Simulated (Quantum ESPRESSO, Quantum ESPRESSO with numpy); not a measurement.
# Strain and the band edges of BaCaS2 (invented, CuAu-ordered zincblende type), part 2 of 2

What does a small strain do to the gap and valleys of BaCaS2 (invented, CuAu-ordered zincblende type)? The cell was relaxed beforehand at this level; its volume lies 7.2 % under that of the starting entry.

Quantum ESPRESSO 7.5; DFT PBE, scalar-relativistic, plane waves, SG15 norm-conserving pseudopotentials.

So far. Step 2 (Ground state): At this level the gap is 2.47 eV on the k-mesh of the self-consistent run, which can miss the band edges. Step 3 (Curvature at the band edges): The refined gap is 2.469 eV, within a few meV of the value on the ground-state mesh. Spin–orbit coupling is left out, and with these heavy atoms it can move the edges and change the masses.

### 9. Strained cell: along x, +1 %

The input, bands.in:

```
&CONTROL
  verbosity = 'high'
  calculation   = 'bands'
  prefix        = 'x'
  outdir        = './tmp'
  pseudo_dir    = './pseudo'
/
&SYSTEM
  nbnd = 23
  ibrav       = 0
  nat         = 4
  ntyp        = 3
  ecutwfc     = 60.0
  occupations = 'fixed'
/
&ELECTRONS
  diago_full_acc = .true.
  diago_thr_init = 1.0d-9
  conv_thr         = 1.0d-10
  mixing_beta      = 0.7
  electron_maxstep = 100
/
ATOMIC_SPECIES
 Ca     40.0780  Ca.upf
 Ba    137.3270  Ba.upf
 S      32.0600  S.upf
CELL_PARAMETERS angstrom
     4.793299059    0.000000000    0.000000000
     0.000000000    4.745840652    0.000000000
     0.000000000    0.000000000    6.547623763
ATOMIC_POSITIONS crystal
 Ca     0.000000000   0.000000000  -0.000868876
 Ba     0.500000000   0.500000000   0.498833943
 S      0.000000000   0.500000000   0.216416736
 S      0.500000000   0.000000000   0.785618196
K_POINTS crystal
 2
   0.000000000  0.000000000  0.000000000 1
   0.500000000  0.500000000  0.000000000 1
```

Run with:

```console
> OMP_NUM_THREADS=1 mpirun -n 4 pw.x -nk 4 -in bands.in > bands.out
```

Output:

```text
[banner, memory and clock lines left out]
Program PWSCF v.7.5

     Atomic positions and unit cell read from directory:
     ./tmp/x.save/

     Message from routine setup:
     using ibrav=0 with symmetry is DISCOURAGED, use correct ibrav instead

     Message from routine divide_et_impera:
     suboptimal parallelization: some nodes have no k-points

     G-vector sticks info

     bravais-lattice index     =            0
     lattice parameter (alat)  =       9.0580  a.u.
     unit-cell volume          =    1005.1433 (a.u.)^3
     number of atoms/cell      =            4
[...]
ethr =  1.00E-09,  avg # of iterations =107.0

     End of band structure calculation

          k = 0.0000 0.0000 0.0000 (  7847 PWs)   bands (ev):

   -36.2567 -22.9029 -17.3315 -17.2471 -17.2454  -8.5876  -8.1638  -8.1591
    -7.0660  -6.2796   1.7887   2.3779   2.3969   2.4690   2.7794   2.8082
     5.7908   6.4439   7.8267   8.1470   8.4096   9.2276   9.2336

          k = 0.5000 0.5050 0.0000 (  7916 PWs)   bands (ev):

   -36.2559 -22.8867 -17.3241 -17.2681 -17.2646  -8.6443  -8.6392  -8.1654
    -6.3896  -6.3887   1.4627   1.8677   2.4485   2.7930   2.7979   3.3319
     6.6452   6.6788   7.0191   8.5517   8.7363   9.0951   9.2034

     XML data file, pseudopotentials, collected wavefunctions
```

Run time: 7.1 s. Hardware: 4 MPI ranks of Intel Xeon Platinum 8375C at 2.90GHz (Ice Lake), shared host; peak memory 0.15 GiB.

From the highest filled level of the list; bands 1 to 16 are filled. Levels at the listed points:

```csv
k1,k2,k3,band 14 (eV),band 15 (eV),band 16 (eV),band 17 (eV),band 18 (eV),band 19 (eV)
0,0,0,-0.8629,-0.5524,-0.5237,2.459,3.112,4.495
0.5,0.5,0,-0.5389,-0.534,0,3.313,3.347,3.687
```

### 10. Ground state of the strained cell: along x, -1 %

The opposite sign, so that central differences cancel the even orders.

The cell differs from the one that the last finished run ended in (a 4.793 → 4.698 Å).

The input, relax.in:

```
&CONTROL
  calculation   = 'relax'
  prefix        = 'x'
  outdir        = './tmp'
  pseudo_dir    = './pseudo'
  tprnfor       = .true.
  tstress       = .true.
  forc_conv_thr = 1.5d-04
  etot_conv_thr = 1.0d-06
  nstep         = 40
/
&SYSTEM
  ibrav       = 0
  nat         = 4
  ntyp        = 3
  ecutwfc     = 60.0
  occupations = 'fixed'
  nbnd        = 18
/
&ELECTRONS
  conv_thr         = 1.0d-10
  mixing_beta      = 0.7
  electron_maxstep = 100
/
&IONS
/
ATOMIC_SPECIES
 Ca     40.0780  Ca.upf
 Ba    137.3270  Ba.upf
 S      32.0600  S.upf
CELL_PARAMETERS angstrom
     4.698382245    0.000000000    0.000000000
     0.000000000    4.745840652    0.000000000
     0.000000000    0.000000000    6.547623763
ATOMIC_POSITIONS crystal
 Ca     0.000000000   0.000000000   0.000000000
 Ba     0.500000000   0.500000000   0.500000000
 S      0.000000000   0.500000000   0.215389768
 S      0.500000000   0.000000000   0.784610232
K_POINTS automatic
 4 4 4 0 0 0
```

Run with:

```console
> OMP_NUM_THREADS=1 mpirun -n 4 pw.x -nk 4 -in relax.in > relax.out
```

Output:

```text
[banner, memory and clock lines left out]
Program PWSCF v.7.5

     Message from routine setup:
     using ibrav=0 with symmetry is DISCOURAGED, use correct ibrav instead

     G-vector sticks info

     bravais-lattice index     =            0
     lattice parameter (alat)  =       8.8787  a.u.
     unit-cell volume          =     985.2395 (a.u.)^3
     number of atoms/cell      =            4
     number of atomic types    =            3
     number of electrons       =        32.00
[...]
bfgs converged in   6 scf cycles and   5 bfgs steps
     (criteria: energy <  1.0E-06 Ry, force <  1.5E-04 Ry/Bohr)

     End of BFGS Geometry Optimization

     Final energy             =    -166.6680027613 Ry

     File ./tmp/x.bfgs deleted, as requested
Begin final coordinates

ATOMIC_POSITIONS (crystal)
[...]
S                0.0000000000        0.5000000000        0.2143791061
S                0.5000000000        0.0000000000        0.7835097628
End final coordinates

     XML data file, charge density, pseudopotentials, collected wavefunctions
[key lines of the parts left out:]
!    total energy              =    -166.66800276 Ry
convergence has been achieved in   6 iterations
```

It took 99 s on 4 MPI ranks; peak memory 0.15 GiB; 6.6 min of CPU time.

Step by step:

```csv
step,energy less that of the first step (eV),largest force (eV/Å)
1,0.0000,0.0572
2,-0.0002,0.0483
3,-0.0004,0.0386
4,-0.0006,0.0239
5,-0.0007,0.0038
6,-0.0007,0.0012
```

Final coordinates:

```
Ca Ba S
1.0
     4.69838    0.00000    0.00000
     0.00000    4.74584    0.00000
     0.00000    0.00000    6.54762
Ca Ba S
1 1 2
Direct
  0.00000 0.00000 0.00093
  0.50000 0.50000 0.50118
  0.00000 0.50000 0.21438
  0.50000 0.00000 0.78351
```

First to last step the energy falls by 0.001 eV; the largest move, 0.008 Å, is that of Ba2.

### 11. Strained cell: along x, -1 %

bands.in, as its differences from that of step 9:

```diff
@@ -27,3 +27,3 @@
 CELL_PARAMETERS angstrom
-     4.793299059    0.000000000    0.000000000
+     4.698382245    0.000000000    0.000000000
      0.000000000    4.745840652    0.000000000
@@ -31,6 +31,6 @@
 ATOMIC_POSITIONS crystal
- Ca     0.000000000   0.000000000  -0.000868876
- Ba     0.500000000   0.500000000   0.498833943
- S      0.000000000   0.500000000   0.216416736
- S      0.500000000   0.000000000   0.785618196
+ Ca     0.000000000   0.000000000   0.000928707
+ Ba     0.500000000   0.500000000   0.501182424
+ S      0.000000000   0.500000000   0.214379106
+ S      0.500000000   0.000000000   0.783509763
 K_POINTS crystal
```

Run with:

```console
> OMP_NUM_THREADS=1 mpirun -n 4 pw.x -nk 4 -in bands.in > bands.out
```

Output:

```text
[banner, memory and clock lines left out]
Program PWSCF v.7.5

     Atomic positions and unit cell read from directory:
     ./tmp/x.save/

     Message from routine setup:
     using ibrav=0 with symmetry is DISCOURAGED, use correct ibrav instead

     Message from routine divide_et_impera:
     suboptimal parallelization: some nodes have no k-points

     G-vector sticks info

     bravais-lattice index     =            0
     lattice parameter (alat)  =       8.8787  a.u.
     unit-cell volume          =     985.2395 (a.u.)^3
     number of atoms/cell      =            4
[...]
ethr =  1.00E-09,  avg # of iterations =110.5

     End of band structure calculation

          k = 0.0000 0.0000 0.0000 (  7689 PWs)   bands (ev):

   -36.0188 -22.7032 -17.1001 -17.0179 -17.0160  -8.4459  -7.9711  -7.9655
    -6.9516  -6.0986   1.8895   2.5012   2.5229   2.5842   2.9268   2.9562
     5.9714   6.5756   7.9887   8.3580   8.5898   9.4401   9.4460

          k = 0.5000 0.4950 0.0000 (  7780 PWs)   bands (ev):

   -36.0179 -22.6846 -17.0916 -17.0418 -17.0380  -8.4957  -8.4912  -7.9781
    -6.2284  -6.2254   1.5776   1.9757   2.5774   2.9247   2.9308   3.4926
     6.8079   6.8439   7.1759   8.7596   8.9402   9.3018   9.4203

     XML data file, pseudopotentials, collected wavefunctions
```

Elapsed: 5.5 s, on 4 MPI ranks; peak memory 0.15 GiB.

From the highest filled level of the list; bands 1 to 16 are filled. Levels at the listed points:

```
 k1   k2  k3  band 14 (eV)  band 15 (eV)  band 16 (eV)  band 17 (eV)  band 18 (eV)  band 19 (eV)
  0    0   0       -0.9084       -0.5659       -0.5364         2.479         3.083         4.496
0.5  0.5   0       -0.5679       -0.5619             0         3.315         3.351         3.683
```

### 12. Ground state of the strained cell: along z, +1 %

A stretch along z gives the potentials and stresses for that axis.

The cell differs from the one that the last finished run ended in (a 4.698 → 4.746 Å, c 6.548 → 6.613 Å).

relax.in, as its differences from that of step 10:

```diff
@@ -31,5 +31,5 @@
 CELL_PARAMETERS angstrom
-     4.698382245    0.000000000    0.000000000
+     4.745840652    0.000000000    0.000000000
      0.000000000    4.745840652    0.000000000
-     0.000000000    0.000000000    6.547623763
+     0.000000000    0.000000000    6.613100001
 ATOMIC_POSITIONS crystal
```

Run with:

```console
> OMP_NUM_THREADS=1 mpirun -n 4 pw.x -nk 4 -in relax.in > relax.out
```

Output:

```text
[banner, memory and clock lines left out]
Program PWSCF v.7.5

     Message from routine setup:
     using ibrav=0 with symmetry is DISCOURAGED, use correct ibrav instead

     G-vector sticks info

     bravais-lattice index     =            0
     lattice parameter (alat)  =       8.9683  a.u.
     unit-cell volume          =    1005.1433 (a.u.)^3
     number of atoms/cell      =            4
     number of atomic types    =            3
     number of electrons       =        32.00
[...]
bfgs converged in   6 scf cycles and   5 bfgs steps
     (criteria: energy <  1.0E-06 Ry, force <  1.5E-04 Ry/Bohr)

     End of BFGS Geometry Optimization

     Final energy             =    -166.6680658683 Ry

     File ./tmp/x.bfgs deleted, as requested
Begin final coordinates

ATOMIC_POSITIONS (crystal)
[...]
S                0.0000000000        0.5000000000        0.2161139601
S                0.5000000000        0.0000000000        0.7838860399
End final coordinates

     XML data file, charge density, pseudopotentials, collected wavefunctions
[key lines of the parts left out:]
!    total energy              =    -166.66806587 Ry
convergence has been achieved in   9 iterations
```

Run time: 62 s. Hardware: 4 MPI ranks; peak memory 0.15 GiB.

### 13. Strained cell: along z, +1 %

bands.in, as its differences from that of step 11:

```diff
@@ -27,10 +27,10 @@
 CELL_PARAMETERS angstrom
-     4.698382245    0.000000000    0.000000000
+     4.745840652    0.000000000    0.000000000
      0.000000000    4.745840652    0.000000000
-     0.000000000    0.000000000    6.547623763
+     0.000000000    0.000000000    6.613100001
 ATOMIC_POSITIONS crystal
- Ca     0.000000000   0.000000000   0.000928707
- Ba     0.500000000   0.500000000   0.501182424
- S      0.000000000   0.500000000   0.214379106
- S      0.500000000   0.000000000   0.783509763
+ Ca     0.000000000   0.000000000   0.000000000
+ Ba     0.500000000   0.500000000   0.500000000
+ S      0.000000000   0.500000000   0.216113960
+ S      0.500000000   0.000000000   0.783886040
 K_POINTS crystal
```

Run with:

```console
> OMP_NUM_THREADS=1 mpirun -n 4 pw.x -nk 4 -in bands.in > bands.out
```

Output:

```text
[banner, memory and clock lines left out]
Program PWSCF v.7.5

     Atomic positions and unit cell read from directory:
     ./tmp/x.save/

     Message from routine setup:
     using ibrav=0 with symmetry is DISCOURAGED, use correct ibrav instead

     Message from routine divide_et_impera:
     suboptimal parallelization: some nodes have no k-points

     G-vector sticks info

     bravais-lattice index     =            0
     lattice parameter (alat)  =       8.9683  a.u.
     unit-cell volume          =    1005.1433 (a.u.)^3
     number of atoms/cell      =            4
[...]
ethr =  1.00E-09,  avg # of iterations =100.5

     End of band structure calculation

          k = 0.0000 0.0000 0.0000 (  7863 PWs)   bands (ev):

   -36.2487 -22.9080 -17.3203 -17.2399 -17.2399  -8.5984  -8.1644  -8.1644
    -7.0665  -6.2723   1.7750   2.3903   2.3903   2.4601   2.8049   2.8049
     5.7918   6.4202   7.8076   8.1920   8.3783   9.2266   9.2266

          k = 0.5000 0.5000 0.0000 (  7880 PWs)   bands (ev):

   -36.2479 -22.8910 -17.3126 -17.2606 -17.2606  -8.6477  -8.6477  -8.1681
    -6.3952  -6.3952   1.4717   1.8720   2.4445   2.7851   2.7851   3.3284
     6.6673   6.6673   7.0215   8.5540   8.7488   9.0764   9.2099

     XML data file, pseudopotentials, collected wavefunctions
```

Run time: 4.2 s. Hardware: 4 MPI ranks; peak memory 0.15 GiB.

From the highest filled level of the list; bands 1 to 16 are filled. Levels at the listed points:

```
 k1   k2  k3  band 14 (eV)  band 15 (eV)  band 16 (eV)  band 17 (eV)  band 18 (eV)  band 19 (eV)
  0    0   0       -0.8682       -0.5234       -0.5234         2.463         3.092         4.479
0.5  0.5   0       -0.5433       -0.5433             0         3.339         3.339         3.693
```

### 14. Ground state of the strained cell: along z, -1 %

The opposite sign, so that central differences cancel the even orders.

The cell differs from the one that the last finished run ended in (c 6.613 → 6.482 Å).

relax.in, as its differences from that of step 12:

```diff
@@ -33,3 +33,3 @@
      0.000000000    4.745840652    0.000000000
-     0.000000000    0.000000000    6.613100001
+     0.000000000    0.000000000    6.482147525
 ATOMIC_POSITIONS crystal
```

Run with:

```console
> OMP_NUM_THREADS=1 mpirun -n 4 pw.x -nk 4 -in relax.in > relax.out
```

Output:

```text
[banner, memory and clock lines left out]
Program PWSCF v.7.5

     Message from routine setup:
     using ibrav=0 with symmetry is DISCOURAGED, use correct ibrav instead

     G-vector sticks info

     bravais-lattice index     =            0
     lattice parameter (alat)  =       8.9683  a.u.
     unit-cell volume          =     985.2395 (a.u.)^3
     number of atoms/cell      =            4
     number of atomic types    =            3
     number of electrons       =        32.00
[...]
bfgs converged in   6 scf cycles and   5 bfgs steps
     (criteria: energy <  1.0E-06 Ry, force <  1.5E-04 Ry/Bohr)

     End of BFGS Geometry Optimization

     Final energy             =    -166.6680513033 Ry

     File ./tmp/x.bfgs deleted, as requested
Begin final coordinates

ATOMIC_POSITIONS (crystal)
[...]
S                0.0000000000        0.5000000000        0.2146791079
S                0.5000000000        0.0000000000        0.7853208921
End final coordinates

     XML data file, charge density, pseudopotentials, collected wavefunctions
[key lines of the parts left out:]
!    total energy              =    -166.66805130 Ry
convergence has been achieved in   9 iterations
```

Wall time 58 s (4 MPI ranks); peak memory 0.15 GiB; 3.8 min of CPU time.

### 15. Strained cell: along z, -1 %

bands.in, as its differences from that of step 13:

```diff
@@ -29,3 +29,3 @@
      0.000000000    4.745840652    0.000000000
-     0.000000000    0.000000000    6.613100001
+     0.000000000    0.000000000    6.482147525
 ATOMIC_POSITIONS crystal
@@ -33,4 +33,4 @@
  Ba     0.500000000   0.500000000   0.500000000
- S      0.000000000   0.500000000   0.216113960
- S      0.500000000   0.000000000   0.783886040
+ S      0.000000000   0.500000000   0.214679108
+ S      0.500000000   0.000000000   0.785320892
 K_POINTS crystal
```

Run with:

```console
> OMP_NUM_THREADS=1 mpirun -n 4 pw.x -nk 4 -in bands.in > bands.out
```

Output:

```text
[banner, memory and clock lines left out]
Program PWSCF v.7.5

     Atomic positions and unit cell read from directory:
     ./tmp/x.save/

     Message from routine setup:
     using ibrav=0 with symmetry is DISCOURAGED, use correct ibrav instead

     Message from routine divide_et_impera:
     suboptimal parallelization: some nodes have no k-points

     G-vector sticks info

     bravais-lattice index     =            0
     lattice parameter (alat)  =       8.9683  a.u.
     unit-cell volume          =     985.2395 (a.u.)^3
     number of atoms/cell      =            4
[...]
ethr =  1.00E-09,  avg # of iterations =109.0

     End of band structure calculation

          k = 0.0000 0.0000 0.0000 (  7703 PWs)   bands (ev):

   -36.0265 -22.6978 -17.1110 -17.0231 -17.0231  -8.4343  -7.9657  -7.9657
    -6.9513  -6.1067   1.9031   2.5092   2.5092   2.5925   2.9296   2.9296
     5.9708   6.6012   8.0079   8.3104   8.6236   9.4473   9.4473

          k = 0.5000 0.5000 0.0000 (  7760 PWs)   bands (ev):

   -36.0256 -22.6803 -17.1029 -17.0455 -17.0455  -8.4875  -8.4875  -7.9751
    -6.2205  -6.2205   1.5685   1.9712   2.5814   2.9380   2.9380   3.4970
     6.8205   6.8205   7.1715   8.7569   8.9273   9.3226   9.4145

     XML data file, pseudopotentials, collected wavefunctions
```

Run time: 4.3 s. Hardware: 4 MPI ranks; peak memory 0.15 GiB.

From the highest filled level of the list; bands 1 to 16 are filled. Levels at the listed points:

```
 k1   k2  k3  band 14 (eV)  band 15 (eV)  band 16 (eV)  band 17 (eV)  band 18 (eV)  band 19 (eV)
  0    0   0       -0.9044       -0.5673       -0.5673         2.474         3.104         4.511
0.5  0.5   0        -0.559        -0.559             0         3.324         3.324         3.675
```

### 16. Deformation potentials

Levels of different cells share no zero. Differences between bands need none; single edges are taken against the potential at the nuclei and a deep semicore band.

This step: DFT PBE, scalar-relativistic, plane waves, SG15 norm-conserving pseudopotentials (Quantum ESPRESSO with numpy post-processing).

Numbers from this step:

```
modulus for uniform scaling (Voigt)     : 32.7 GPa
conduction volume potential             : 2.629 eV, from the deepest semicore band
valence volume potential                : 3.459 eV, from the deepest semicore band
longitudinal constants                  : 44.5, 44.5, 31.4 GPa, along x, y and z of the run's Cartesian frame, ions relaxed
effective acoustic potentials           : 2.54, 3.32 eV, electrons and holes, as the scattering model takes them: the volume part, with a shear part where a uniaxial potential or b and d were obtained; below cubic symmetry the r.m.s. over the strain directions that were run, each counted once
bulk modulus                            : 31.4 GPa
volume deformation potential of the gap : -0.831 eV, dE_gap/dlnV
pressure coefficient of the gap         : 17.9 meV/GPa
```

Central differences at +-0.01; hydro per unit volume strain; mean over a degenerate set; potential at the nuclei: smooth potential under a Gaussian of 0.2 Å, mean over atoms; neither reference gives absolute potentials. Deformation, by row:

```csv
strain,band,point,kx (Å⁻¹),ky (Å⁻¹),kz (Å⁻¹),"dE/d(strain), from the electrostatic potential at the nuclei (eV)",the same from the deepest semicore band (eV),lowest branch less the mean (eV),highest branch less the mean (eV)
hydro,conduction,Γ,0,0,0,0.54,2.629,-,-
hydro,valence,M,-0.662,-0.662,0,1.37,3.459,-,-
xx,conduction,Γ,0,0,0,0.543,2.866,-,-
xx,valence,M,-0.662,-0.662,0,1.534,3.857,-,-
zz,conduction,Γ,0,0,0,0.533,2.162,-,-
zz,valence,M,-0.662,-0.662,0,1.052,2.681,-,-
```

One per cent more volume, by uniform scaling, moves the gap of 2.47 eV by -8 meV.

### 17. Outcome

| Quantity | Value |
| --- | --- |
| modulus for uniform scaling (Voigt) | 32.7 GPa |
| conduction volume potential | 2.629 eV, from the deepest semicore band |
| valence volume potential | 3.459 eV, from the deepest semicore band |
| longitudinal constants | 44.5, 44.5, 31.4 GPa, along x, y and z of the run's Cartesian frame, ions relaxed |
| effective acoustic potentials | 2.54, 3.32 eV, electrons and holes, as the scattering model takes them: the volume part, with a shear part where a uniaxial potential or b and d were obtained; below cubic symmetry the r.m.s. over the strain directions that were run, each counted once |
| bulk modulus | 31.4 GPa |
| volume deformation potential of the gap | -0.831 eV, dE_gap/dlnV |
| pressure coefficient of the gap | 17.9 meV/GPa |

In words: The gap changes by -0.83 eV per unit of uniform volume strain, and by 18 meV per GPa of hydrostatic pressure. Uniform shrinking of the cell opens the gap. Pressure strains the axes unevenly, so the pressure coefficient follows from the strain along each axis and is not the volume potential over the bulk modulus. Differences between bands need no reference. Shifts of a single edge depend on the reference, and neither one used here is absolute. Spin–orbit coupling is left out, which can shift and split bands of the heavier elements. The structure was built on a prototype and is not known to exist; its stability against other structures was not tested. Below cubic symmetry pressure strains the axes unequally, so the pressure coefficient is built from the potentials along the axes and differs from −a/B.

[Launcher and loader lines and one remark on files are left out of these logs.]

[Logs are printed without paths, hosts, clocks, repeated set-up lines and the standing remarks that a program may print on its own settings, such as how far it seeks lower states.]

[Hosts, paths, dates, database ids (printed as entryN), source tags and the programs' standing remarks are cut or masked in the printed files.]
